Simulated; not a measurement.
# Decaying states in the gap of Y2TeBr2O, part 3 of 3

Wanted: the relaxed cell of Y2TeBr2O, its band edges and its decay constants. It is built by putting Te for part of the O in the YBrO structure of space group R-3m, with the volume rescaled by atomic radii. The parent structure comes from the Materials Project.

PBE DFT, plane waves, PAW files (the session's first sound run).

So far, gap on the k-mesh (eV): step 3 (band edges) 0.627; step 4 (complex bands, plane (001)) 0.627.

The structure was built from a prototype and need not be the compound's stable phase.

## (5) Band edges at another level

This step: LDA DFT, plane waves, PAW files.

The edges again with LDA, at the same atoms.

The input, input.yaml:

```yaml
crystal:
  lattice:
    - [1.9572173324, 1.1299999537, 12.7762445105]
    - [-1.9572173324, 1.1299999537, 12.7762445105]
    - [0.0, -2.2599999074, 12.7762445105]
  atoms:
    - { symbol: "Y", position: [0.7312139986, 0.7312139986, 0.7312139986] }
    - { symbol: "Y", position: [0.2554124217, 0.2554124217, 0.2554124217] }
    - { symbol: Br, position: [0.874450869, 0.874450869, 0.874450869] }
    - { symbol: Br, position: [0.1158710507, 0.1158710507, 0.1158710507] }
    - { symbol: Te, position: [0.6373003867, 0.6373003867, 0.6373003867] }
    - { symbol: O, position: [0.3857512733, 0.3857512733, 0.3857512733] }
kpoints:
  mp_grid: { grid: [8, 8, 8] }
  band_path: { path: [VBM, CBM], npoints: 30 }
scf:
  occupations: { method: fixed }
hamiltonian:
  xc: lda
output:
  eigenvalues: true
```

On the command line:

```bash
dft run input.yaml --threads 2 --pin off --max-ram 4096MiB --backend cpu --events-out ev --progress --plain --runs-dir out
```

Numbers of over 12 decimals in the logs are rounded to 6 here.

The program printed:

```text
[...]
Crystal: 6 atoms, lattice volume = 169.540 Å³
Basis set: ecut = 420 eV, 3355 PW (Γ), FFT grids on a1−a3, a2−a3, a3
Bands: 35, of which v1, the nominal top of the filled ones, is band 29 counted from 1 (28 counted from 0)
Symmetry: 6 space group operations
[...]
k-points: 65 of 512 (time reversal used)
[...]
SCF iter   1: F=—  HF=-20271.182284 eV  |F-HF|=—  |Δ(HF+E_count)|=         —  Δρ=6.96e-3  dr2=2.29e-1  ethr=1.77e-3  ⟨swp⟩=5.4  Hψ=8141  notcnv=0  defer=238
[...]
SCF iter   9: F=-20271.144042 eV  HF=-20271.144042 eV  |F-HF|=1.08e-9  |Δ(HF+E_count)|=   1.56e-8  Δρ=1.75e-6  dr2=8.13e-9  ethr=1.72e-10  ⟨swp⟩=11.4  Hψ=9525  notcnv=0
SCF 1 converged in 9 iterations: F = -20271.144042 eV  dr2 = 8.13e-9
[...]
SCF converged after 9 iterations
Free energy (F): -20271.144042 eV
[...]
Internal energy: -20271.144042 eV  (E = F + TS)
E sigma→0 (E₀):  -20271.144042 eV
Fermi energy:    5.976816 eV
[...]
--- Band table (eV; the first three rows and the last of 65) ---
  k-point 0: bands = [... 25 lower, 5.0680, 5.0691, 5.9768, 5.9768, 7.4822, 8.0627, 8.0627, 8.7837, ... 2 higher]
  k-point 1: bands = [... 25 lower, 4.9543, 5.0370, 5.3545, 5.8324, 7.5310, 7.9507, 8.3073, 9.3523, ... 2 higher]
  k-point 2: bands = [... 25 lower, 4.3730, 4.6974, 4.9597, 5.5821, 7.1041, 8.3306, 8.8516, 9.5274, ... 2 higher]
  k-point 64: bands = [... 25 lower, 5.0682, 5.0682, 5.9766, 5.9766, 7.5647, 8.0626, 8.0626, 9.0262, ... 2 higher]
```

Wall time 57 s (2 threads of Arm Neoverse V2, shared host); peak memory 0.55 GiB.

This step gave:

- free energy: -20271.1440 eV
- Fermi energy: 5.977 eV
- gap on the k-mesh: 0.5414 eV
- gap on path: 0.5414 eV, by band count; negative where bands overlap
- direct gap on path: 1.195 eV

Electronic bands along the path, in eV, zero at the Fermi level (highest filled level under fixed occupations); v1 is the highest filled band, c1 the lowest empty one:

```
  point     v4     v3     v2     v1    c1    c2    c3    c4
    VBM  -0.91  -0.91   0.00   0.00  1.51  2.09  2.09  2.81
halfway  -1.60  -1.28  -1.04  -0.40  1.13  2.37  2.87  3.57
    CBM  -1.88  -1.67  -1.17  -0.65  0.54  3.67  3.94  3.96
```

The searched edges give 0.541 eV, as on the mesh.

Between step 3 and this run (LDA) the value for the gap on the k-mesh moves from 0.627 eV to 0.541 eV.

## (6) Complex bands at another level

This step: LDA DFT, plane waves, PAW files; complex bands by layer matching along the plane's normal.

The complex bands at that level, over its own gap, at (0, 0) and (-0.5, 0).

The input, input.yaml:

```yaml
crystal:
  lattice:
    - [3.914434665, 0.0, 0.0]
    - [1.957217332, 3.389999861, 0.0]
    - [1.957217332, -1.129999954, 12.77624451]
  atoms:
    - { symbol: "Y", position: [0.4624279972, 0.2687860014, 0.8063580042] }
    - { symbol: "Y", position: [0.5108248434, 0.7445875783, 0.2337627349] }
    - { symbol: Br, position: [0.748901738, 0.125549131, 0.376647393] }
    - { symbol: Br, position: [0.2317421014, 0.8841289493, 0.6523868479] }
    - { symbol: Te, position: [0.2746007734, 0.3626996133, 0.0880988399] }
    - { symbol: O, position: [0.7715025466, 0.6142487267, 0.8427461801] }
kpoints:
  mp_grid: { grid: [8, 8, 8] }
scf:
  occupations: { method: fixed }
hamiltonian:
  xc: lda
output:
  eigenvalues: true
  transmission:
    leads: [[0, 0]]
    kpoints: [[0.0, 0.0], [-0.5, 0.0]]
    e_range: [-1.0, 1.54]
    de: 0.06
```

The program printed:

```text
[...]
Crystal: 6 atoms, lattice volume = 169.540 Å³
Basis set: ecut = 420 eV, 3355 PW (Γ)
Bands: 35, of which v1, the nominal top of the filled ones, is band 29 counted from 1 (28 counted from 0)
Symmetry: 6 space group operations
[...]
k-points: 65 of 512 (time reversal used)
[...]
SCF iter   1: F=—  HF=-20271.182351 eV  |F-HF|=—  |Δ(HF+E_count)|=         —  Δρ=6.96e-3  dr2=2.29e-1  ethr=1.77e-3  ⟨swp⟩=5.4  Hψ=8145  notcnv=0  defer=238
[...]
SCF iter   9: F=-20271.144042 eV  HF=-20271.144042 eV  |F-HF|=1.07e-9  |Δ(HF+E_count)|=   1.55e-8  Δρ=1.75e-6  dr2=8.10e-9  ethr=1.72e-10  ⟨swp⟩=11.3  Hψ=9518  notcnv=0
SCF 1 converged in 9 iterations: F = -20271.144042 eV  dr2 = 8.10e-9
[...]
transmission: 20 of 40 steps passed
transmission: 40 of 40 steps passed
SCF converged after 9 iterations
Free energy (F): -20271.144042 eV
[...]
Internal energy: -20271.144042 eV  (E = F + TS)
E sigma→0 (E₀):  -20271.144042 eV
Fermi energy:    5.976816 eV
[...]
--- Band table (eV; the first three rows and the last of 65) ---
  k-point 0: bands = [... 25 lower, 5.0680, 5.0691, 5.9768, 5.9768, 7.4822, 8.0627, 8.0627, 8.7837, ... 2 higher]
  k-point 1: bands = [... 25 lower, 5.0680, 5.0680, 5.9768, 5.9768, 7.4954, 8.0627, 8.0627, 8.8123, ... 2 higher]
  k-point 2: bands = [... 25 lower, 5.0681, 5.0681, 5.9767, 5.9767, 7.5256, 8.0627, 8.0627, 8.8894, ... 2 higher]
  k-point 64: bands = [... 25 lower, 3.9641, 4.0973, 4.2644, 4.8809, 7.8025, 8.7193, 9.0948, 9.3668, ... 2 higher]
--- Transmission ---
  basis      : 121 plane waves across, 20 finite elements along
  points     : 2, as listed
[...]
channels       : 0.000000e0 a spin
[...]
slowest decay  : 0.2393 /Å at (0.0000, 0.0000)
```

Elapsed: 44 s, on 2 threads; peak memory 0.55 GiB.

This step gave:

```
level to which the leads are filled                       : 0.2707 eV from the Fermi level
decay constant at the filling level, zone centre          : 0.2393 Å⁻¹
decay constant at the filling level, slowest listed point : 0.2393 Å⁻¹
```

K parallel (0, 0); values up to 1.411 1/Å, a degenerate pair printed once or twice; energies at which all values exceed this have no row. The Im kz of the slowest decaying states by energy, zero at the highest filled level on the SCF mesh:

```
energy (eV)  decay 1 (Å⁻¹)  decay 2 (Å⁻¹)  decay 3 (Å⁻¹)  decay 4 (Å⁻¹)
      -1.00          0.573          0.927           1.05           1.36
      -0.88         0.0580          0.479          0.917           1.04
      -0.82         0.0983          0.565          0.912           1.03
      -0.70          0.142          0.624          0.902           1.01
      -0.58          0.170          0.650          0.891          0.989
      -0.52          0.180          0.657          0.886          0.980
      -0.40          0.197          0.661          0.874          0.961
      -0.28          0.210          0.653          0.863          0.943
      -0.22          0.216          0.643          0.857          0.933
      -0.10          0.225          0.597          0.844          0.914
       0.02          0.231          0.486          0.832          0.893
       0.08          0.234          0.601          0.825          0.883
       0.20          0.238          0.687          0.812          0.859
       0.32          0.240          0.746          0.798          0.825
       0.44          0.241          0.783          0.792           1.25
       0.50          0.240          0.775          0.794           1.24
       0.62          0.239          0.760          0.795           1.23
       0.74          0.235          0.743          0.794           1.22
       0.80          0.232          0.734          0.793           1.22
       0.92          0.225          0.716          0.789           1.21
       1.04          0.215          0.697          0.784           1.20
       1.10          0.209          0.687          0.781           1.19
       1.22          0.191          0.665          0.773           1.19
       1.34          0.163          0.642          0.765           1.18
       1.40          0.140          0.629          0.759           1.17
       1.52          0.601          0.748           1.16              -
```

K parallel (-0.5, 0); values up to 1.411 1/Å, a degenerate pair printed once or twice; energies at which all values exceed this have no row. Table of Im kz of the slowest decaying states by energy, zero at the highest filled level on the SCF mesh:

```
energy (eV)  decay 1 (Å⁻¹)  decay 2 (Å⁻¹)  decay 3 (Å⁻¹)  decay 4 (Å⁻¹)
      -1.00          0.390          0.523          0.807              -
      -0.82          0.426          0.473          0.798              -
      -0.64          0.276          0.446          0.788              -
      -0.46          0.459          0.490          0.778              -
      -0.28          0.466          0.542          0.766              -
      -0.10          0.468          0.571          0.755              -
       0.02          0.467          0.584          0.747              -
       0.08          0.465          0.590          0.743              -
       0.26          0.453          0.603          0.732              -
       0.44          0.418          0.611          0.721              -
       0.62          0.392          0.432          0.617          0.710
       0.80          0.457          0.464          0.620          0.701
       0.98          0.480          0.484          0.621          0.692
       1.16          0.490          0.500          0.619          0.686
       1.34          0.497          0.509          0.617          0.681
       1.52          0.501          0.514          0.612          0.682
```

At the listed wavevectors the last open channel is at -0.94 eV and the next at +1.52 eV on the grid, wider than the gap, since narrow bands can fall between grid energies. At +0.26 eV, the grid energy nearest the filling level (the middle of the gap on the SCF mesh), the slowest state at the listed wavevectors decays with κ = 0.239 Å⁻¹, its amplitude falling by e over 4.2 Å; the first such run, plane (001), gave 0.251 Å⁻¹ over as many of its listed wavevectors.

## (7) The same cell, other settings

This step: PBE DFT, plane waves, PAW files; complex bands by layer matching along the plane's normal; changed: output.transmission.e_range = [-0.5, 0.5], output.transmission.de = 0.05.

This run repeats an earlier one, its twin (the complex run, plane (001)), with two settings changed (output.transmission.e_range, output.transmission.de; files written aside). It is meant to test what the energy window and step decide. Where the input is shown as a difference, that is against the step before, not the twin.

input.yaml, as its differences from that of step 6:

```diff
@@ -17,3 +17,3 @@
 hamiltonian:
-  xc: lda
+  xc: pbe
 output:
@@ -22,4 +22,4 @@
     leads: [[0, 0]]
-    kpoints: [[0.0, 0.0], [-0.5, 0.0]]
-    e_range: [-1.0, 1.54]
-    de: 0.06
+    kpoints: [[0.0, 0.0], [-0.5, 0.0], [0.5, 0.0]]
+    e_range: [-0.5, 0.5]
+    de: 0.05
```

The program printed:

```text
[...]
Crystal: 6 atoms, lattice volume = 169.540 Å³
Basis set: ecut = 420 eV, 3355 PW (Γ)
Bands: 35, of which v1, the nominal top of the filled ones, is band 29 counted from 1 (28 counted from 0)
Symmetry: 6 space group operations
[...]
k-points: 65 of 512 (time reversal used)
[...]
SCF iter   1: F=—  HF=-20821.083537 eV  |F-HF|=—  |Δ(HF+E_count)|=         —  Δρ=3.39e-3  dr2=1.81e-1  ethr=1.77e-3  ⟨swp⟩=5.4  Hψ=8191  notcnv=0  defer=241
[...]
SCF iter   8: F=-20821.057925 eV  HF=-20821.057925 eV  |F-HF|=7.77e-8  |Δ(HF+E_count)|=   6.36e-7  Δρ=6.05e-6  dr2=8.18e-8  ethr=1.72e-10  ⟨swp⟩=10.4  Hψ=11303  notcnv=0
SCF 1 converged in 8 iterations: F = -20821.057925 eV  dr2 = 8.18e-8
[...]
transmission: 20 of 60 steps passed
transmission: 40 of 60 steps passed
transmission: 60 of 60 steps passed
SCF converged after 8 iterations
Free energy (F): -20821.057925 eV
[...]
Internal energy: -20821.057925 eV  (E = F + TS)
E sigma→0 (E₀):  -20821.057925 eV
Fermi energy:    6.264383 eV
[...]
--- Band table (eV; the first three rows and the last of 65) ---
  k-point 0: bands = [... 25 lower, 5.3676, 5.4170, 6.2644, 6.2644, 7.8725, 8.4311, 8.4311, 9.3625, ... 2 higher]
  k-point 1: bands = [... 25 lower, 5.3677, 5.3908, 6.2644, 6.2644, 7.8840, 8.4311, 8.4311, 9.3874, ... 2 higher]
  k-point 2: bands = [... 25 lower, 5.3677, 5.3677, 6.2643, 6.2643, 7.9106, 8.4311, 8.4311, 9.4529, ... 2 higher]
  k-point 64: bands = [... 25 lower, 4.2840, 4.4656, 4.5626, 5.2442, 8.1738, 9.1033, 9.5268, 9.7696, ... 2 higher]
--- Transmission ---
  basis      : 121 plane waves across, 20 finite elements along
  points     : 3, as listed
[...]
channels       : 0.000000e0 a spin
    conductance    : none, crystal 0 has no channel at the energies, or these end too early or step too widely for 300 K: set another output.transmission.e_range or a lower de, or, where they end at an eighth of basis.ecutwfc, a higher one
    slowest decay  : 0.2507 /Å at (0.0000, 0.0000)
```

Elapsed: 39 s, on 2 threads; peak memory 0.56 GiB; 59 s of CPU time.

This step gave:

```yaml
free_energy: -20821.0579 eV
fermi_energy: 6.264 eV
gap_on_the_k_mesh: 0.6273 eV
level_to_which_the_leads_are_filled: 0.3136 eV from the Fermi level
decay_constant_at_the_filling_level_zone_centre: 0.2507 Å⁻¹
decay_constant_at_the_filling_level_slowest_listed_point: 0.2507 Å⁻¹
```

K parallel (0, 0); values up to 1.411 1/Å, a degenerate pair printed once or twice; energies at which all values exceed this have no row. Im kz of the slowest decaying states against energy, zero at the highest filled level on the SCF mesh:

```
energy (eV)  decay 1 (Å⁻¹)  decay 2 (Å⁻¹)  decay 3 (Å⁻¹)  decay 4 (Å⁻¹)
     -0.500          0.182          0.648          0.904           1.00
     -0.450          0.191          0.651          0.900          0.996
     -0.400          0.199          0.652          0.895          0.988
     -0.350          0.206          0.650          0.891          0.981
     -0.300          0.212          0.646          0.886          0.973
     -0.250          0.217          0.640          0.881          0.965
     -0.200          0.222          0.629          0.876          0.957
     -0.150          0.227          0.613          0.872          0.950
     -0.100          0.231          0.588          0.867          0.942
     -0.050          0.235          0.539          0.862          0.934
      0.000         0.0588          0.238          0.856          0.925
      0.050          0.241          0.551          0.851          0.917
      0.100          0.243          0.611          0.846          0.909
      0.150          0.246          0.648          0.841          0.900
      0.200          0.248          0.676          0.835          0.890
      0.250          0.249          0.699          0.830          0.881
      0.300          0.251          0.719          0.824          0.870
      0.350          0.252          0.739          0.818          0.858
      0.400          0.253          0.759          0.813          0.843
      0.450          0.253          0.786          0.807          0.820
      0.500          0.253          0.801          0.805           1.27
```

K parallel (-0.5, 0); values up to 1.411 1/Å, a degenerate pair printed once or twice; energies at which all values exceed this have no row. The Im kz of the slowest decaying states by energy, zero at the highest filled level on the SCF mesh:

```
energy (eV)  decay 1 (Å⁻¹)  decay 2 (Å⁻¹)  decay 3 (Å⁻¹)
     -0.500          0.459          0.483          0.797
     -0.450          0.463          0.505          0.793
     -0.400          0.466          0.522          0.790
     -0.350          0.469          0.536          0.787
     -0.300          0.471          0.548          0.784
     -0.250          0.473          0.558          0.781
     -0.200          0.474          0.566          0.777
     -0.150          0.475          0.574          0.774
     -0.100          0.476          0.581          0.771
     -0.050          0.477          0.587          0.767
      0.000          0.477          0.592          0.764
      0.050          0.476          0.597          0.761
      0.100          0.475          0.601          0.757
      0.150          0.474          0.605          0.754
      0.200          0.472          0.609          0.751
      0.250          0.469          0.612          0.747
      0.300          0.465          0.615          0.744
      0.350          0.461          0.617          0.741
      0.400          0.455          0.620          0.738
      0.450          0.446          0.622          0.735
      0.500          0.435          0.623          0.732
```

K parallel (0.5, 0); values up to 1.411 1/Å, a degenerate pair printed once or twice; energies at which all values exceed this have no row. The Im kz of the slowest decaying states by energy, zero at the highest filled level on the SCF mesh:

```
energy (eV)  decay 1 (Å⁻¹)  decay 2 (Å⁻¹)  decay 3 (Å⁻¹)
     -0.500          0.459          0.483          0.797
     -0.450          0.463          0.505          0.793
     -0.400          0.466          0.522          0.790
     -0.350          0.469          0.536          0.787
     -0.300          0.471          0.548          0.784
     -0.250          0.473          0.558          0.781
     -0.200          0.474          0.566          0.777
     -0.150          0.475          0.574          0.774
     -0.100          0.476          0.581          0.771
     -0.050          0.477          0.587          0.767
      0.000          0.477          0.592          0.764
      0.050          0.476          0.597          0.761
      0.100          0.475          0.601          0.757
      0.150          0.474          0.605          0.754
      0.200          0.472          0.609          0.751
      0.250          0.469          0.612          0.747
      0.300          0.465          0.615          0.744
      0.350          0.461          0.617          0.741
      0.400          0.455          0.620          0.738
      0.450          0.446          0.622          0.735
      0.500          0.435          0.623          0.732
```

The least decay constant is 0.251 Å⁻¹ against 0.251 Å⁻¹ in the twin: no change within 1 %.

## (8) Results

```json
{
 "band gap": "0.627 eV",
 "least decay constant at mid-gap, normal to (001)": "0.251 Å⁻¹",
 "least decay constant, LDA": "0.239 Å⁻¹"
}
```

With PBE, the slowest decay at the wavevectors tried is κ = 0.251 Å⁻¹, normal to (001). Through such a film the transmission near mid-gap falls as exp(−2κd), a factor of ten every 4.6 Å. A free electron under a barrier of half the gap would need a mass of 0.77 mₑ to decay at this rate. With LDA the gap goes from 0.627 to 0.541 eV and the decay constant, over the first 2 listed wavevectors, from 0.251 to 0.239 Å⁻¹. The compound is made up by substitution; its stability against other phases and against distortions of the cell's symmetry was not tested. A semilocal functional narrows gaps, while spin-orbit coupling, left out here, narrows them in compounds of heavy elements, so the error in κ can go either way.

[Logs are printed without paths, hosts, clocks, repeated set-up lines and the standing remarks that a program may print on its own settings, such as how far it seeks lower states.]

[Hosts, paths, dates, database ids (printed as entryN), source tags and the programs' standing remarks are cut or masked in the printed files.]

[New means built here by substitution; the compound itself may be known and measured.]
